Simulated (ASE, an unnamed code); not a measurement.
# Twisted fluorographene monolayer on bilayer, 46.83° (228 atoms): support functions against a reference

Wanted: errors and times of a linear-scaling basis for twisted fluorographene monolayer on bilayer, 46.83° (228 atoms). A setting counts as converged where the r.m.s. difference of forces stays under 1 % of the r.m.s. force.

Main program and level: unnamed code; Kohn-Sham DFT, PBE+D3(BJ), PAW (set soft_2), plane waves.

## (1) Starting point

The cell holds 228 atoms: 114 C and 114 F. Cell: a = 11.333 Å, b = 11.333 Å, c = 31.440 Å, α = 90.0°, β = 90.0°, γ = 120.0°. It derives from CF (fluorographene). Fluorographene (a = 2.6 Å) under fluorographene (a = 2.6 Å), monolayer on bilayer, commensurate cell of 19 unit cells a layer, twist 46.83 deg; facing planes 2.85, 2.87 Å apart; 16 Å of vacuum; layers as built, displaced by a Gaussian of 0.01 Å. Regions: layer 1, 76 atoms (38 C and 38 F); layer 2, 76 atoms (38 C and 38 F); layer 3, 76 atoms (38 C and 38 F). Vacuum lies along c.

Limits known from the start: Beside vacuum, support functions can miss their usual error bounds without a warning. The Brillouin zone is sampled at Γ only, in a cell whose shortest periodic width is 10 Å.

## (2) Plane-wave single point

The first run fixes the reference, at a cutoff of 420 eV.

File input.yaml:

```yaml
crystal:
  lattice:
    - [11.3331, 0.0, 0.0]
    - [-5.66655, 9.81475, 0.0]
    - [0.0, 0.0, 31.44]
  atoms:
    - { symbol: C, position: [0.17644, 0.77201, 0.31377] }
    - { symbol: C, position: [0.19139, 0.64651, 0.29796] }
    - { symbol: F, position: [0.17618, 0.77125, 0.35747] }
    - { symbol: F, position: [0.19301, 0.6478, 0.25493] }
    - { symbol: C, position: [0.28011, 0.03459, 0.31464] }
    - { symbol: C, position: [0.29693, 0.91227, 0.29793] }
    - { symbol: F, position: [0.27992, 0.03515, 0.35743] }
    - { symbol: F, position: [0.29845, 0.91253, 0.25508] }
    - { symbol: C, position: [0.12206, 0.13954, 0.31377] }
    - { symbol: C, position: [0.13971, 0.01646, 0.29855] }
    - { symbol: F, position: [0.12289, 0.13982, 0.35698] }
    - { symbol: F, position: [0.1385, 0.0166, 0.25422] }
    - { symbol: C, position: [0.22828, 0.40388, 0.31343] }
    - { symbol: C, position: [0.24456, 0.28064, 0.2985] }
    - { symbol: F, position: [0.22929, 0.405, 0.35757] }
    - { symbol: F, position: [0.24489, 0.28175, 0.25446] }
    - { symbol: C, position: [0.33319, 0.66625, 0.31383] }
    - { symbol: C, position: [0.34905, 0.54295, 0.29824] }
    - { symbol: F, position: [0.33298, 0.66554, 0.35775] }
    - { symbol: F, position: [0.35019, 0.54408, 0.25437] }
    - { symbol: C, position: [0.43681, 0.92877, 0.31351] }
    - { symbol: C, position: [0.45516, 0.80742, 0.2985] }
    - { symbol: F, position: [0.43956, 0.93173, 0.35786] }
    - { symbol: F, position: [0.45612, 0.80727, 0.25507] }
    - { symbol: C, position: [0.38561, 0.29855, 0.31343] }
    - { symbol: C, position: [0.40442, 0.17493, 0.29839] }
    - { symbol: F, position: [0.38646, 0.29811, 0.358] }
    - { symbol: F, position: [0.40303, 0.17506, 0.25462] }
    - { symbol: C, position: [0.49165, 0.56241, 0.31336] }
    - { symbol: C, position: [0.50792, 0.43864, 0.29786] }
    - { symbol: F, position: [0.49261, 0.5628, 0.35718] }
    - { symbol: F, position: [0.50909, 0.438, 0.25452] }
    [... 190 atom lines left out ...]
    - { symbol: F, position: [0.91205, 0.29785, 0.74563] }
    - { symbol: F, position: [0.92881, 0.43686, 0.64234] }
    - { symbol: C, position: [0.96564, 0.71963, 0.70221] }
    - { symbol: C, position: [0.98203, 0.85855, 0.68626] }
    - { symbol: F, position: [0.96403, 0.7184, 0.7453] }
    - { symbol: F, position: [0.98307, 0.85963, 0.64219] }
kpoints:
  mp_grid: { grid: [1, 1, 1] }
hamiltonian:
  xc: pbe
  dispersion: d3bj
scf:
  occupations: { method: fixed }
output:
  forces: true
  populations: true
  dos:
    method: { smearing: { sigma: 0.08 } }
    de: 0.1
    projected:
      site_lists:
        C: [C]
        F: [F]
        layer_1: [0, 1, 2, 3, 4, 5, 6, 7, 8, 9, 10, 11, 12, 13, 14, 15, 16, 17, 18, 19, 20, 21, 22, 23, 24, 25, 26, 27, 28, 29, 30, 31, 32, 33, 34, 35, 36, 37, 38, 39, 40, 41, 42, 43, 44, 45, 46, 47, 48, 49, 50, 51, 52, 53, 54, 55, 56, 57, 58, 59, 60, 61, 62, 63, 64, 65, 66, 67, 68, 69, 70, 71, 72, 73, 74, 75]
        layer_2: [76, 77, 78, 79, 80, 81, 82, 83, 84, 85, 86, 87, 88, 89, 90, 91, 92, 93, 94, 95, 96, 97, 98, 99, 100, 101, 102, 103, 104, 105, 106, 107, 108, 109, 110, 111, 112, 113, 114, 115, 116, 117, 118, 119, 120, 121, 122, 123, 124, 125, 126, 127, 128, 129, 130, 131, 132, 133, 134, 135, 136, 137, 138, 139, 140, 141, 142, 143, 144, 145, 146, 147, 148, 149, 150, 151]
        layer_3: [152, 153, 154, 155, 156, 157, 158, 159, 160, 161, 162, 163, 164, 165, 166, 167, 168, 169, 170, 171, 172, 173, 174, 175, 176, 177, 178, 179, 180, 181, 182, 183, 184, 185, 186, 187, 188, 189, 190, 191, 192, 193, 194, 195, 196, 197, 198, 199, 200, 201, 202, 203, 204, 205, 206, 207, 208, 209, 210, 211, 212, 213, 214, 215, 216, 217, 218, 219, 220, 221, 222, 223, 224, 225, 226, 227]
  eigenvalues: true
  write_density: true
  write_potential: true
  volumetric_format: npy
```

On the command line:

```console
$ dft run input.yaml --threads 8 --pin off --max-ram 15872MiB --backend cpu --events-out ev --progress --plain --runs-dir out
```

Numbers of over 12 decimals in the logs are rounded to 6 here.

The program printed:

```text
Engine: dft, x86_64-unknown-linux-gnu
Pseudopotentials: kind: paw
Pseudopotential: C, paw, valence charge 4, recommended cutoff 420 eV (normal), C.paw
Pseudopotential: F, paw, valence charge 7, recommended cutoff 420 eV (normal), F.paw
[... 5 lines on functional and potentials left out ...]
Crystal: 228 atoms, lattice volume = 3497.120 Å³
Basis set: ecut = 420 eV, 68355 PW (Γ), exchange–correlation on 160×160×432 points (8 copies of the dense FFT grid, shifted against one another)
Bands: 855, of which v1, the nominal top of the filled ones, is band 627 counted from 1 (626 counted from 0)
Symmetry: 1 space group operations
Space group: P1 (ITA 1), of the structure as read, at distance tolerance 1.5e-4 Å
k-points: 1
[... 5 lines on functional and potentials left out ...]
Initial density: superposition of atomic densities (neutral atoms: chi_scale 0, normalization atom), corrected by the library's trained network
Initial wavefunctions: pseudopotential atomic-orbital guess
Functional: x = pbe(κ = 0.804, μ = 0.219515), c = pbe(β = 0.066725)
SCF iter   1: F=—  HF=-120647.540802 eV  |F-HF|=—  |Δ(HF+E_count)|=         —  Δρ=7.00e-3  dr2=7.18e-1  ethr=1.77e-3  ⟨swp⟩=6.0  Hψ=3511  notcnv=0  defer=226
preconditioner: auto → Resta (q_TF=auto, 2.300 Å⁻¹)  ε∞=2.5  [insulator: Δε(μ)=3.002 eV  Ē_g=18.222 eV  n_scr=700 (ndim 8)  ℏωp=22.2 eV  f_vac=0.474  ε∞_Penn≈2.5  vacuum switching on, ρ_ref=2.4e-2 e/Å³]
SCF iter   2: F=—  HF=-120647.414290 eV  |F-HF|=—  |Δ(HF+E_count)|=   1.27e-1  Δρ=3.16e-3  dr2=1.72e-1  ethr=5.73e-5  ⟨swp⟩=2.0  Hψ=1613  notcnv=0  defer=226
SCF iter   3: F=—  HF=-120647.406838 eV  |F-HF|=—  |Δ(HF+E_count)|=   7.45e-3  Δρ=9.28e-4  dr2=2.63e-2  ethr=1.37e-5  ⟨swp⟩=3.0  Hψ=1060  notcnv=0  defer=226
SCF iter   4: F=—  HF=-120647.403838 eV  |F-HF|=—  |Δ(HF+E_count)|=   3.00e-3  Δρ=2.75e-4  dr2=1.61e-3  ethr=2.10e-6  ⟨swp⟩=2.0  Hψ=1261  notcnv=0  defer=226
SCF iter   5: F=—  HF=-120647.404119 eV  |F-HF|=—  |Δ(HF+E_count)|=   2.81e-4  Δρ=1.29e-4  dr2=3.57e-4  ethr=1.28e-7  ⟨swp⟩=3.0  Hψ=1275  notcnv=0  defer=226
SCF iter   6: F=—  HF=-120647.404058 eV  |F-HF|=—  |Δ(HF+E_count)|=   6.11e-5  Δρ=2.55e-5  dr2=1.97e-5  ethr=2.85e-8  ⟨swp⟩=2.0  Hψ=1263  notcnv=0  defer=225
SCF iter   7: F=—  HF=-120647.407834 eV  |F-HF|=—  |Δ(HF+E_count)|=   3.78e-3  Δρ=9.59e-6  dr2=1.54e-6  ethr=1.57e-9  ⟨swp⟩=3.0  Hψ=1562  notcnv=0  defer=225
SCF iter   8: F=—  HF=-120647.407839 eV  |F-HF|=—  |Δ(HF+E_count)|=   4.90e-6  Δρ=3.09e-6  dr2=2.01e-7  ethr=1.23e-10  ⟨swp⟩=2.0  Hψ=1262  notcnv=0  defer=225
SCF iter   9: F=-120647.407839 eV  HF=-120647.407839 eV  |F-HF|=1.24e-8  |Δ(HF+E_count)|=   8.40e-8  Δρ=1.19e-6  dr2=3.47e-8  ethr=7.97e-12  ⟨swp⟩=37.0  Hψ=9215  notcnv=0
SCF 1 converged in 9 iterations: F = -120647.407839 eV  dr2 = 3.47e-8
  greatest PAW one-centre occupation: 0.934 electrons in one spin orbital (limit 2), on the F atom at site 6 (counted from 0), in its partial waves of l = 0
WARN: The output density's exchange-correlation potential varies sharply where the density is thin. Do not read a vacuum level from v_tot or v_xc, or from such a field of the output density. On a cell that repeats whose density bears no net charge and no dipole along the vacuum's axis use v_es (v_loc + v_h of the components); [...]
SCF converged after 9 iterations
Free energy (F): -120647.407839 eV
Harris-Foulkes:  -120647.407839 eV  (|F-HF|=1.24e-8)
Internal energy: -120647.407839 eV  (E = F + TS)
E sigma→0 (E₀):  -120647.407839 eV
Fermi energy:    -0.756733 eV
--- Per-component energies (eV) ---
  E_band       = -13080.513436
  E_kinetic    = 33697.081200
  E_local      = -1337944.085334  (includes V_loc(G=0)·N_el)
  E_nonlocal   = 11369.346133
  E_hartree    = 653180.367981
  E_xc         = -14479.652057
  E_vxc        = -18331.666563  (∫ρ·V_xc dr)
  E_paw        = -34123.786168  (= ΣΔE_a)
  E_vpaw       = -8232.190669  (= ΣTr[D̂ρ^β])
  E_aug_tail   = 0.235516  (compensation charges beyond the density's cutoff)
  E_ewald      = 567671.737954
  E_disp       = -18.653065  (pairwise vdW)
  E_smearing   = -0.000000  (= −TS)
  E_closure    = -0.000000  (closes the sum)
  Σ components = -120647.407839   (vs F -120647.407839, Δ=0.00e0)
--- Forces (eV/Å), atoms counted from 1 ---
  atom   1  C     -0.68416043    -0.42686467    -0.00607926
  atom   2  C      0.15958267     1.04017648     0.50280197
  atom   3  F     -0.00306271     0.07724399    -0.14692292
  atom   4  F     -0.07502957    -0.05093339    -0.64040926
  atom   5  C      0.11505330     0.17024319    -1.04925811
  atom   6  C      0.43309679    -0.21611487     0.91910450
  atom   7  F      0.03764257    -0.07773070     0.71766242
  atom   8  F     -0.15675761     0.03826463    -0.77636235
  atom   9  C      0.05660429     0.24256831    -0.29818189
  atom  10  C      0.00537862     0.53769691    -0.68681885
  atom  11  F     -0.11424696    -0.00331052     0.52133898
  atom  12  F      0.17036474    -0.03406658     0.69162630
  atom  13  C     -0.18730061    -0.32405134     0.86558458
  atom  14  C      0.37565284    -0.05363993    -0.60280650
[...]
atom 227  F      0.07324330     0.10827419     0.54672633
  atom 228  F     -0.05853866    -0.09475245     0.53754345
  max |Σ_I F_I| component: 1.66e-4 eV/Å
--- Band table (eV) ---
  k-point 0: bands = ["-26.3802", "-26.3421", "-26.3282", "-26.0961", [... 839 levels ...], "10.6291", "10.6451", "10.6619", "10.6709", "10.6777", "10.6907", "10.7013", "10.7176", "10.7254", "10.7355", "10.7388", "10.7496"]
--- Löwdin populations: 228 sites ---
  site symbol       q [e]
     0      C      3.7156
     1      C      3.7033
     2      F      7.2165
[...]
227      F      7.2198
  spilling = 0.006765 (of n_electrons = 1254.000000)
```

Run time: 32 s. Hardware: 8 threads of AMD EPYC 9R45, shared host; peak memory 6.4 GiB; 4 min of CPU time.

The program notes that the exchange-correlation potential is rough where the density is thin.

Numbers from this run:

```
free energy                                      : -120647.4078 eV
free energy per atom                             : -529.1553 eV/atom
SCF cycles                                       : 9
r.m.s. force component                           : 0.3877 eV/Å
longest force                                    : 1.53 eV/Å
Fermi energy                                     : -0.7567 eV
gap (highest filled to lowest empty level) : 2.965 eV
potential in mid-vacuum, over the Fermi level    : 7.69 eV
potential 4.5 Å over the upper face              : 7.693 eV
potential 4.5 Å under the lower face             : 7.686 eV
spilling of the projection                       : 0.006765
```

Length of the force by element:

| element | coordination | atoms | mean length of the force (eV/Å) | spread | least | most |
| --- | --- | --- | --- | --- | --- | --- |
| C | all | 114 | 0.783 | 0.297 | 0.194 | 1.53 |
| F | all | 114 | 0.396 | 0.208 | 0.0682 | 1.09 |

Löwdin charges by element (they lack the spilled electrons, 0.037 e an atom on average):

| element | coordination | atoms | mean charge (e) | spread | least | most |
| --- | --- | --- | --- | --- | --- | --- |
| C | all | 114 | 0.292 | 0.003 | 0.284 | 0.298 |
| F | all | 114 | -0.217 | 0.0067 | -0.237 | -0.200 |

By region:

| region | atoms | mean length of the force (eV/Å) |
| --- | --- | --- |
| layer 1 | 76 | 0.645 |
| layer 2 | 76 | 0.547 |
| layer 3 | 76 | 0.577 |

Density of states as counts of states in windows of 1 eV (from the Fermi level), total and the larger projections:

| from (eV) | to (eV) | total | F p | layer 1 | layer 3 | layer 2 | C p |
| --- | --- | --- | --- | --- | --- | --- | --- |
| -10 | -9 | 4.7 | 3.1 | 1.7 | 1.5 | 1.3 | 0.5 |
| -9 | -8 | 83.6 | 41.9 | 28.1 | 26.8 | 27.6 | 29.2 |
| -8 | -7 | 70.2 | 41.5 | 23.4 | 23.1 | 23.0 | 21.9 |
| -7 | -6 | 174.2 | 94.2 | 57.2 | 58.5 | 57.7 | 72.9 |
| -6 | -5 | 39.3 | 17.9 | 12.7 | 13.1 | 13.3 | 20.1 |
| -5 | -4 | 98.1 | 84.1 | 33.7 | 31.6 | 32.0 | 10.0 |
| -4 | -3 | 213.3 | 194.4 | 69.4 | 71.4 | 71.1 | 11.9 |
| -3 | -2 | 69.1 | 52.3 | 23.4 | 22.6 | 22.5 | 13.5 |
| -2 | -1 | 74.1 | 48.1 | 24.2 | 24.7 | 24.8 | 24.9 |
| -1 | 0 | 11.8 | 5.1 | 3.9 | 3.8 | 3.9 | 6.6 |
| 0 | 1 | 1.5 | 0.6 | 0.2 | 0.7 | 0.6 | 0.9 |
| 1 | 2 | 0.0 | 0.0 | 0.0 | 0.0 | 0.0 | 0.0 |
| 2 | 3 | 1.8 | 0.4 | 0.7 | 0.4 | 0.7 | 1.2 |
| 3 | 4 | 4.2 | 0.9 | 1.2 | 1.5 | 1.2 | 2.6 |
| 4 | 5 | 30.4 | 7.6 | 10.8 | 10.2 | 8.6 | 19.3 |

The curve was stored every 0.100 eV, coarse against its broadening of 0.08 eV, so these counts are rough.

With fixed occupations the program's Fermi level is the highest filled level; weight inside the gap is the broadening of levels at its edges.

Between -26 and -10 eV lie 414 more states.

The levels nearest the highest filled one (over half full), pooled over k-points and spins:

| level less the highest filled one (eV) | occupation |
| --- | --- |
| -0.126 | 2 |
| -0.0869 | 2 |
| -0.0602 | 2 |
| -0.0449 | 2 |
| -0.015 | 2 |
| 0 | 2 |
| 2.97 | 0 |
| 3.11 | 0 |
| 3.32 | 0 |
| 4.68 | 0 |
| 4.70 | 0 |
| 4.71 | 0 |

Planar average of the electrostatic potential energy along the normal, with the Fermi level as zero, after a running mean with a triangular window 4 Å wide at its base:

| height (Å) | potential energy (eV) |
| --- | --- |
| 0.0 | 7.69 |
| 0.9 | 7.69 |
| 1.7 | 7.69 |
| 2.6 | 7.69 |
| 3.6 | 7.69 |
| 4.5 | 7.68 |
| 5.4 | 7.66 |
| 6.3 | 6.79 |
| 7.1 | 3.98 |
| 8.0 | -1.59 |
| 8.9 | -7.15 |
| 9.9 | -9.14 |
| 10.8 | -4.76 |
| 11.6 | 1.26 |
| 12.5 | 4.22 |
| 13.4 | 2.88 |
| 14.3 | -2.80 |
| 15.1 | -7.99 |
| 16.2 | -8.52 |
| 17.0 | -3.61 |
| 17.9 | 2.32 |
| 18.8 | 4.36 |
| 19.6 | 2.19 |
| 20.5 | -3.76 |
| 21.4 | -8.61 |
| 22.4 | -7.88 |
| 23.3 | -2.63 |
| 24.2 | 3.26 |
| 25.0 | 6.45 |
| 25.9 | 7.64 |
| 26.8 | 7.69 |
| 27.7 | 7.69 |
| 28.7 | 7.69 |
| 29.5 | 7.69 |
| 30.4 | 7.69 |
| 31.3 | 7.69 |

Electrostatic potential energy in the ca plane at fractional y = 0.000, with atoms of C and F within 0.2 Å of it. With pseudopotentials it is smooth inside the atoms' cores, unlike the true potential.

Ten even steps from '0' (-41 eV) to '9' (7 eV), each cell a mean:
```
9999999999999999999999999888889999999951253116
9999999999999999999999998863476469999998887778
9999999999999999999999998710041006999999998888
9999999999999999999999998731153127999999988888
9999999999999999999998788655688789999999988766
9999999999999999999983036102789999999999988500
9999999999999999999984136213789999999999988511
9999999999999999999998788666789999999999988766
9999999999999999999999998887889999999984576347
9999999999999999999999998888889999999973476236
9999999999999999999998788767889999999998887656
9999999999999999999998788656788889999999998866
9999999999999999999999998776688689999999988777
9999999999999999999999998887889999999985576347
9999999999999999999999998888889999999973475236
9999999999999999999999998777789999999998887667
9999999999999999999999998752265248999999998888
9999999999999999999999998730052017999999998888
9999999999999999999999998764476569999999988877
9999999999999999999984246323789999999999988632
9999999999999999999960004000689999999999988300
9999999999999999999984246314789999999999987521
9999999999999999999999998878889999999963364226
9999999999999999999999998888899999999810020004
```
Columns run along c (16.0 Å, from fractional 0.02 to 0.53 of the cell; values clipped at the 3rd and 97th percentile), rows up along a (11.3 Å). Atoms in or near the plane, at fractional coordinates: C at (0.30, 0.14), F at (0.25, 0.14), C at (0.31, 0.86), F at (0.36, 0.86), C at (0.49, 0.00), F at (0.45, 0.00), C at (0.51, 0.14).

Valence density in the ca plane at fractional y = 0.000, with atoms of C and F within 0.2 Å of it. It is the smooth field of the valence electrons, not physical close to the nuclei.

Ten steps, logarithmic in the rise over the least value, from '0' (0 e/Å³) to '9' (12 e/Å³), each cell a mean:
```
1111111223222221111368755554211111111122222322
1111112345445653111134323333211111111356534443
0111122356557984301021212121212120102489755653
1111222355556874201011212232212120102478655553
1123443455433442111122222344334431111245334554
0237864555321111111122223465557853111111123555
1236864565422221111111213455457852111112223555
1124443454323332111123323454334431111223223444
1111211233222322111246644554212111111123223332
1112322233222211111246644554322221111122222332
1124443344322221111134433454334431111122223444
1124443455433442111112222344334431111234334554
1112322345434542111123322343223321111244434543
1111222233323332111246544454212211111233223332
1112222233221211111246644554322221111112122332
1123332344322321111134433454323321111233223443
1112222355545763201111212232222221102367545553
1111112356556874201021212222212110102478655653
1113332355445653111122222333223321111356434553
0236764555322221111112213455457752111122223555
0248975565422121101010213465569963110111123565
0236764455321111111123323465457752111111123454
1112322233221111111257744554323321111111112332
1111111212111111011379965564312110101111111121
```
Columns run along c (16.0 Å, from fractional 0.22 to 0.72 of the cell), rows up along a (11.3 Å). Atoms in or near the plane, at fractional coordinates: C at (0.30, 0.14), F at (0.25, 0.14), C at (0.31, 0.86), F at (0.36, 0.86), C at (0.49, 0.00), F at (0.45, 0.00), C at (0.51, 0.14), F at (0.55, 0.14), C at (0.70, 0.12), C at (0.69, 0.88), F at (0.64, 0.88).

Mean Löwdin charges: C +0.29, F -0.22 e (they miss 0.68 % of the electrons, so they add up to more than the cell's charge). Charges this small depend on the projection, at times even in sign. The largest share in the top eV of filled states is C p (57 % of the projected weight), and in the lowest eV of empty states C p (64 % of the projected weight). The potential stands 7.69 eV above the highest filled level over the upper face and 7.69 eV under the lower one, a reading of the ionisation potential at this level on the run's k-points.

[end of part 1 of 2]

[Logs are printed without paths, hosts, clocks, repeated set-up lines and the standing remarks that a program may print on its own settings, such as how far it seeks lower states.]

[Hosts, paths, dates, database ids (printed as entryN), source tags and the programs' standing remarks are cut or masked in the printed files.]
